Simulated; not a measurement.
**Os/1 ML Cr on Os(0001), hcp site, 2 substrate layers: parallel and opposed starts**

A self-consistent run ends on one state, which hangs on the start. Several orders of Os/1 ML Cr on Os(0001), hcp site, 2 substrate layers are therefore started and their energies compared.

Main program and level: unnamed code; PBE; plane-wave spin-polarised DFT, collinear, PAW, relaxation of atoms; PAW set soft_1.

### 1. The structure

The cell holds 4 atoms: 3 Os and 1 Cr. Cell: a = 2.734 Å, b = 2.734 Å, c = 20.410 Å, α = 90.0°, β = 90.0°, γ = 120.0°. pseudomorphic film on the measured substrate lattice, hard-sphere layer spacings, unrelaxed, 14 A of vacuum. Vacuum lies along c.

### 2. A first, coarse relaxation

The atoms that the input leaves free are moved downhill until their forces fall under the threshold; the cell stays fixed.

input.yaml

```yaml
crystal:
  lattice:
    - [2.7341, 0.0, 0.0]
    - [-1.36705, 2.3678, 0.0]
    - [0.0, 0.0, 20.409606]
  atoms:
    - { symbol: Os, position: [0.0, 0.0, 0.342976] }
    - { symbol: Os, position: [0.666667, 0.333333, 0.448801] }
    - { symbol: Cr, position: [0.0, 0.0, 0.552913], spin: 2.5 }
    - { symbol: Os, position: [0.666667, 0.333333, 0.657024] }
magnetization:
  spin_polarized: true
kpoints:
  mp_grid: { grid: [10, 10, 1] }
hamiltonian:
  xc: pbe
  pseudopotentials: { kind: paw, paw: { folder: soft_1 } }
scf:
  occupations: { method: fermi_dirac, width: 0.1 }
  lower_state_search: "off"
relax:
  adjacent_minimum: "off"
  f_tol: 0.05
  max_steps: 40
```

Command:

```
$ dft run input.yaml --threads 4 --pin off --max-ram 8192MiB --backend cpu --events-out ev --progress --plain --runs-dir out
```

Numbers of over 12 decimals in the logs are rounded to 6 here.

What it wrote:

```text
Warning: the atoms were moved onto the symmetric positions of the space group found under crystal.symmetry.tolerance 1.0e-5 (fractional; no operation is sought that the atoms, as they stand in a round, miss by more than twice it, and no atom is moved by as much as it), and the run uses the moved positions. Before a round's move an operation carried an atom to 1.37e-6 Å from where it should land, the largest such dist [...]
Engine: dft, aarch64-unknown-linux-gnu
Pseudopotentials: kind: paw
Pseudopotential: Os, paw, valence charge 16, recommended cutoff 420 eV (normal), soft_1/Os.paw
Pseudopotential: Cr, paw, valence charge 14, recommended cutoff 420 eV (normal), soft_1/Cr.paw
Functional definition: PBE
  parameter kappa = 0.804
  parameter beta = 0.066725
  exchange = pbe_x(kappa = kappa, mu = beta*pi^2/3)
  correlation = pbe_c(beta = beta)
Crystal: 4 atoms, lattice volume = 132.128 Å³
Basis set: ecut = 420 eV, 2607 PW (Γ), exchange–correlation on 40×40×288 points (8 copies of the dense FFT grid, shifted against one another)
Bands: 39, of which v1, the nominal top of the filled ones, is band 31 counted from 1 (30 counted from 0)
Symmetry: 6 space group operations
Space group: P3m1 (ITA 156), of the structure as read, at distance tolerance 5.1e-5 Å
Magnetic group: BNS 156.49 (UNI 1279), of the structure as read, at distance tolerance 5.1e-5 Å
k-points: 14 of 100 (time reversal used)
Non-local potential: Os, projectors of the file, l = 0: 3, l = 1: 2, l = 2: 2, l = 3: 1
Non-local potential: Cr, projectors of the file, l = 0: 3, l = 1: 2, l = 2: 3, l = 3: 1
PAW form: soft (Blöchl's): semilocal exchange-correlation on the pseudo side does not see the compensation charge
PAW one-centre angular grid: Os, 590 points (default); XC on 64 Gauss nodes
PAW one-centre angular grid: Cr, 590 points (default); XC on 64 Gauss nodes
Initial density: superposition of atomic densities (neutral atoms: chi_scale 0, normalization atom)
Starting moments: Σ|m| = 2.5 μB on 1 of 4 sites
Initial wavefunctions: pseudopotential atomic-orbital guess
Functional: x = pbe(κ = 0.804, μ = 0.219515), c = pbe(β = 0.066725)
SCF iter   1: F=—  HF=-37536.768694 eV  |F-HF|=—  |Δ(HF+E_count)|=         —  Δρ=1.18e-1 (↑1.18e-1 ↓3.30e-2)  dr2=4.62e1  dr2_m=2.91e0  M=0.942 μB ∫|m|=1.413 μB  β_m=0.30  ethr=3.10e-3  ⟨swp⟩=7.9  Hψ=4805  notcnv=0
preconditioner: auto → LDOS  [metal: Δε(μ)=0.051 eV  Ē_g=5.862 eV  σ=0.100 eV  W_gap=0.13  n_scr=14 (ndim 8)  ℏωp=17.7 eV  f_vac=0.499  D(μ)=3.39/eV (n_scr^D=12)]
spin=Collinear: LDOS preconditioning applied to the charge; magnetization (m = ρ↑ − ρ↓) channel mixes plain (no charge-response kernel on spin).
SCF iter   2: F=—  HF=-37533.388952 eV  |F-HF|=—  |Δ(HF+E_count)|=    3.38e0  Δρ=5.10e-2 (↑5.10e-2 ↓1.62e-2)  dr2=8.78e0  dr2_m=7.36e-1  M=1.183 μB ∫|m|=1.640 μB  β_m=0.30  ethr=3.10e-3  ⟨swp⟩=3.0  Hψ=2457  notcnv=0  defer=5
SCF iter   3: F=—  HF=-37532.944962 eV  |F-HF|=—  |Δ(HF+E_count)|=   4.44e-1  Δρ=2.37e-2 (↑8.67e-3 ↓2.37e-2)  dr2=1.24e0  dr2_m=2.30e-1  M=1.161 μB ∫|m|=1.711 μB  β_m=0.30  ethr=3.10e-3  ⟨swp⟩=3.5  Hψ=2261  notcnv=0  defer=5
SCF iter   4: F=—  HF=-37532.962558 eV  |F-HF|=—  |Δ(HF+E_count)|=   1.76e-2  Δρ=2.12e-2 (↑2.12e-2 ↓1.07e-2)  dr2=6.05e-1  dr2_m=2.69e-1  M=1.017 μB ∫|m|=1.554 μB  β_m=0.30  ethr=2.00e-3  ⟨swp⟩=2.7  Hψ=1639  notcnv=0
SCF iter   5: F=—  HF=-37532.965351 eV  |F-HF|=—  |Δ(HF+E_count)|=   2.79e-3  Δρ=1.33e-2 (↑1.07e-2 ↓1.33e-2)  dr2=6.26e-2  dr2_m=1.71e-1  M=0.930 μB ∫|m|=1.489 μB  β_m=0.30  ethr=9.76e-4  ⟨swp⟩=2.3  Hψ=1423  notcnv=0
SCF iter   6: F=—  HF=-37532.991544 eV  |F-HF|=—  |Δ(HF+E_count)|=   2.62e-2  Δρ=1.24e-2 (↑8.50e-3 ↓1.24e-2)  dr2=6.09e-2  dr2_m=1.31e-1  M=0.848 μB ∫|m|=1.411 μB  β_m=0.30  ethr=1.01e-4  ⟨swp⟩=1.9  Hψ=1421  notcnv=0
[...]
SCF iter  19: F=—  HF=-37533.099696 eV  |F-HF|=—  |Δ(HF+E_count)|=   8.76e-5  Δρ=2.58e-4 (↑2.48e-4 ↓2.58e-4)  dr2=3.54e-4  dr2_m=1.02e-5  M=-0.003 μB ∫|m|=0.012 μB  β_m=0.76  ethr=1.33e-8  ⟨swp⟩=3.9  Hψ=2573  notcnv=0
SCF iter  20: F=—  HF=-37533.099671 eV  |F-HF|=—  |Δ(HF+E_count)|=   2.43e-5  Δρ=9.43e-5 (↑9.43e-5 ↓7.50e-5)  dr2=6.97e-5  dr2_m=6.33e-6  M=-0.008 μB ∫|m|=0.012 μB  β_m=0.88  ethr=1.33e-8  ⟨swp⟩=3.3  Hψ=2388  notcnv=0
iter 21 did not close the SCF: its close was put off for a magnetic moment that had not settled (scf_convergence_deferred on its scf_iter line)
SCF iter  21: F=-37533.099677 eV  HF=-37533.099679 eV  |F-HF|=2.50e-6  |Δ(HF+E_count)|=   8.10e-6  Δρ=2.65e-5 (↑2.65e-5 ↓1.80e-5)  dr2=3.12e-6  dr2_m=2.01e-7  M=-0.001 μB ∫|m|=0.001 μB  β_m=0.75  ethr=1.33e-8  ⟨swp⟩=4.0  Hψ=2957  notcnv=0
iter 22 did not close the SCF: its close was put off for a magnetic moment that had not settled (scf_convergence_deferred on its scf_iter line)
SCF iter  22: F=-37533.099679 eV  HF=-37533.099679 eV  |F-HF|=3.00e-7  |Δ(HF+E_count)|=   4.51e-7  Δρ=1.14e-5 (↑1.14e-5 ↓1.12e-5)  dr2=4.64e-7  dr2_m=8.07e-8  M=-0.000 μB ∫|m|=0.001 μB  β_m=0.76  ethr=5.03e-9  ⟨swp⟩=1.0  Hψ=2899  notcnv=0
SCF iter  23: F=-37533.099679 eV  HF=-37533.099679 eV  |F-HF|=2.15e-8  |Δ(HF+E_count)|=   1.02e-7  Δρ=4.56e-6 (↑2.15e-6 ↓4.56e-6)  dr2=3.53e-8  dr2_m=1.05e-8  M=-0.000 μB ∫|m|=0.000 μB  ethr=7.49e-10  ⟨swp⟩=1.0  Hψ=3227  notcnv=0
WARN: the starting moments were not kept: the SCF closed with an absolute magnetisation of 2.4e-4 μB, where they sum to 2.5 μB in size (1 site). That is at most 0.1 of that sum. Measured as dr2_m measures the in/out step, that magnetisation stands 1.0e-8 eV from none, at or under the dr2_threshold of 6.3e-5 eV: it is no larger than a step whose dr2_m would equal this threshold. The system may hold no moment; this SCF [...]
SCF 1 converged in 23 iterations: F = -37533.099679 eV  dr2 = 3.53e-8
[...]
relax step   1: F+E_penalty+E_count = -37533.09967906 eV  Δ(F+E_penalty+E_count) = +0.000e0 eV  max|allowed force component| = 1.587e0 eV/Å  Δτ_max = 0.0000 Å  (23 SCF iters, dr2 threshold 6.25e-5 eV, accepted)
[...]
relax step   2: F+E_penalty+E_count = -37533.25297020 eV  Δ(F+E_penalty+E_count) = -1.533e-1 eV  max|allowed force component| = 6.632e-1 eV/Å  Δτ_max = 0.1960 Å  (8 SCF iters, dr2 threshold 1.00e-4 eV, accepted)
[...]
relax step   4: F+E_penalty+E_count = -37533.28569378 eV  Δ(F+E_penalty+E_count) = -3.153e-4 eV  max|allowed force component| = 9.639e-3 eV/Å  Δτ_max = 0.0049 Å  (10 SCF iters, accepted)
SCF converged after 10 iterations
Magnetization: -0.0000 μB (31.0000 up, 31.0000 down)
Absolute magnetization: 0.0000 μB (∫|ρ↑−ρ↓|, with the PAW one-centre terms)
Spin contamination: 0.0000 ħ² per cell (⟨S²⟩ above its minimum at these occupations)
Per-site moments (μB) at R_I (Å): [(9.038315212750823e-7, 1.080356), (1.604184758286717e-6, 1.080356), (-9.913722720700785e-6, 1.033886), (3.7537499838017306e-6, 1.033886)]
Free energy (F): -37533.285694 eV
Harris-Foulkes:  -37533.285694 eV  (|F-HF|=5.09e-11)
Internal energy: -37533.160365 eV  (E = F + TS)
E sigma→0 (E₀):  -37533.223029 eV
Entropy (-TS):   -0.125329 eV (-31.332 meV/atom)
Fermi energy:    7.003988 eV
--- Per-component energies (eV) ---
  E_band       = -1401.804989
  E_kinetic    = 1771.002260
  E_local      = -69033.347624  (includes V_loc(G=0)·N_el)
  E_nonlocal   = 632.964914
  E_hartree    = 33563.392974
  E_xc         = -813.464819
  E_vxc        = -880.721356  (∫ρ·V_xc dr)
  E_paw        = -28359.842788  (= ΣΔE_a)
  E_vpaw       = -1018.491837  (= ΣTr[D̂ρ^β])
  E_aug_tail   = 0.002283  (compensation charges beyond the density's cutoff)
  E_ewald      = 24706.132435
  E_smearing   = -0.125329  (= −TS)
  E_closure    = -0.000000  (closes the sum)
  Σ components = -37533.285694   (vs F -37533.285694, Δ=0.00e0)
--- Forces (eV/Å), atoms counted from 1 ---
  atom   1  Os     0.00000000    -0.00000000     0.00221911
  atom   2  Os     0.00000000     0.00000000    -0.00778267
  atom   3  Cr     0.00000000    -0.00000000     0.00963405
  atom   4  Os     0.00000000     0.00000000    -0.00409023
  max |Σ_I F_I| component: 1.97e-5 eV/Å
--- Relaxed structure (4 steps of the walk, 4 accepted, 0 SCFs on fresh bases) ---
  F+E_penalty+E_count = -37533.28569378 eV   max|allowed force component| = 9.639e-3 eV/Å
  atoms:
    - { symbol: Os, position: [-2.7755575615628914e-17, 1.8503725900345816e-17, 0.347050] }
    - { symbol: Os, position: [0.666667, 0.333333, 0.449447] }
    - { symbol: Cr, position: [-2.7755575615628914e-17, 1.8503725900345816e-17, 0.554914] }
    - { symbol: Os, position: [0.666667, 0.333333, 0.650303] }
```

It took 16 s on 4 threads of Arm Neoverse V2, shared host; peak memory 0.47 GiB; 60 s of CPU time.

The steps of the relaxation:

| step | energy less that of the first step (eV) | largest force component (eV/Å) |
| --- | --- | --- |
| 1 | 0.0000 | 1.5872 |
| 2 | -0.1533 | 0.6632 |
| 3 | -0.1857 | 0.0856 |
| 4 | -0.1860 | 0.0096 |

The run keeps the 6 symmetry operations that it works with, so distortions that break them were not tested.

The atoms that moved most (Å):

```csv
atom,dx,dy,dz,length
Os4,0.000,0.000,-0.137,0.137
Os1,0.000,0.000,0.083,0.083
Cr3,0.000,0.000,0.041,0.041
Os2,0.000,0.000,0.013,0.013
```

Final coordinates:

```xyz
4
Lattice="2.7341 0.0000 0.0000 -1.3670 2.3678 0.0000 0.0000 0.0000 20.4096" Properties=species:S:1:pos:R:3
Os    0.0000    0.0000    7.0832
Os    1.3670    0.7893    9.1730
Cr    0.0000    0.0000   11.3256
Os    1.3670    0.7893   13.2724
```

The relaxation ends 47 meV an atom lower, with a largest force component of 0.0096 eV/Å.

### 3. Relaxation

The relaxation goes on from the geometry reached so far.

input.yaml, the sections that differ from step 2:

```yaml
crystal:
  lattice:
    - [2.73409997, 0.0, 0.0]
    - [-1.36704998, 2.36780003, 0.0]
    - [0.0, 0.0, 20.409606]
  atoms:
    - { symbol: Os, position: [0.0, 0.0, 0.34705006] }
    - { symbol: Os, position: [0.66666667, 0.33333333, 0.44944728] }
    - { symbol: Cr, position: [0.0, 0.0, 0.5549139], spin: 2.5 }
    - { symbol: Os, position: [0.66666667, 0.33333333, 0.65030275] }
kpoints:
  mp_grid: { grid: [14, 14, 1] }
relax:
  adjacent_minimum: "off"
  f_tol: 0.01
  max_steps: 60
# magnetization, hamiltonian, scf: as in step 2
```

What it wrote:

```text
[...]
Crystal: 4 atoms, lattice volume = 132.128 Å³
Basis set: ecut = 420 eV, 2607 PW (Γ), exchange–correlation on 40×40×288 points (8 copies of the dense FFT grid, shifted against one another)
Bands: 39, of which v1, the nominal top of the filled ones, is band 31 counted from 1 (30 counted from 0)
Symmetry: 6 space group operations
[...]
k-points: 24 of 196 (time reversal used)
[...]
Starting moments: Σ|m| = 2.5 μB on 1 of 4 sites
[...]
SCF iter   1: F=—  HF=-37536.833524 eV  |F-HF|=—  |Δ(HF+E_count)|=         —  Δρ=1.14e-1 (↑1.14e-1 ↓3.14e-2)  dr2=3.81e1  dr2_m=2.86e0  M=0.922 μB ∫|m|=1.417 μB  β_m=0.30  ethr=3.10e-3  ⟨swp⟩=8.3  Hψ=8749  notcnv=0
[...]
SCF iter  22: F=-37533.304825 eV  HF=-37533.304825 eV  |F-HF|=6.93e-9  |Δ(HF+E_count)|=   1.38e-8  Δρ=1.14e-6 (↑1.10e-6 ↓1.14e-6)  dr2=8.38e-9  dr2_m=6.29e-10  M=0.000 μB ∫|m|=0.000 μB  ethr=1.18e-11  ⟨swp⟩=1.0  Hψ=6086  notcnv=0
[...]
SCF 1 converged in 22 iterations: F = -37533.304825 eV  dr2 = 8.38e-9
[...]
relax step   1: F+E_penalty+E_count = -37533.30482542 eV  Δ(F+E_penalty+E_count) = +0.000e0 eV  max|allowed force component| = 1.096e-1 eV/Å  Δτ_max = 0.0000 Å  (22 SCF iters, dr2 threshold 2.50e-6 eV, accepted)
[...]
relax step   2: F+E_penalty+E_count = -37533.30503073 eV  Δ(F+E_penalty+E_count) = -2.053e-4 eV  max|allowed force component| = 7.271e-2 eV/Å  Δτ_max = 0.0073 Å  (8 SCF iters, dr2 threshold 7.50e-7 eV, accepted)
[...]
relax step   4: F+E_penalty+E_count = -37533.30521791 eV  Δ(F+E_penalty+E_count) = -5.602e-10 eV  max|allowed force component| = 9.958e-3 eV/Å  Δτ_max = 0.0000 Å  (3 SCF iters, accepted)
SCF converged after 3 iterations
Magnetization: -0.0000 μB (31.0000 up, 31.0000 down)
Absolute magnetization: 0.0000 μB (∫|ρ↑−ρ↓|, with the PAW one-centre terms)
[...]
Per-site moments (μB) at R_I (Å): [(8.131653334546312e-7, 1.081386), (-6.451678646981309e-7, 1.081386), (-4.493509863004516e-6, 1.031949), (3.097739907640943e-6, 1.031949)]
Free energy (F): -37533.305218 eV
[...]
Internal energy: -37533.184426 eV  (E = F + TS)
E sigma→0 (E₀):  -37533.244822 eV
Entropy (-TS):   -0.120792 eV (-30.198 meV/atom)
Fermi energy:    6.989632 eV
[...]
--- Forces (eV/Å), atoms counted from 1 ---
  atom   1  Os     0.00000000     0.00000000     0.00560976
  atom   2  Os     0.00000000     0.00000000    -0.00995817
  atom   3  Cr    -0.00000000     0.00000000     0.00688358
  atom   4  Os    -0.00000000     0.00000000    -0.00253678
  max |Σ_I F_I| component: 1.62e-6 eV/Å
--- Relaxed structure (4 steps of the walk, 4 accepted, 0 SCFs on fresh bases) ---
  F+E_penalty+E_count = -37533.30521791 eV   max|allowed force component| = 9.958e-3 eV/Å
  atoms:
[...]
- { symbol: Os, position: [0.666667, 0.333333, 0.449448] }
[...]
- { symbol: Os, position: [0.666667, 0.333333, 0.650230] }
```

Elapsed: 22 s, on 4 threads; peak memory 0.52 GiB.

No atom moved by 0.005 Å in the relaxation.

(Part 1 of 2 ends here.)

[Logs and program files are shortened in this print: banners, set-up blocks, solver, clock and traceback lines can be left out without a mark of their own.]

[Logs are printed without paths, hosts, clocks, repeated set-up lines and the standing remarks that a program may print on its own settings, such as how far it seeks lower states.]

[Hosts, paths, dates, database ids (printed as entryN), source tags and the programs' standing remarks are cut or masked in the printed files.]

[Where a cell is said to come from a database of computed structures, the database is the Materials Project.]
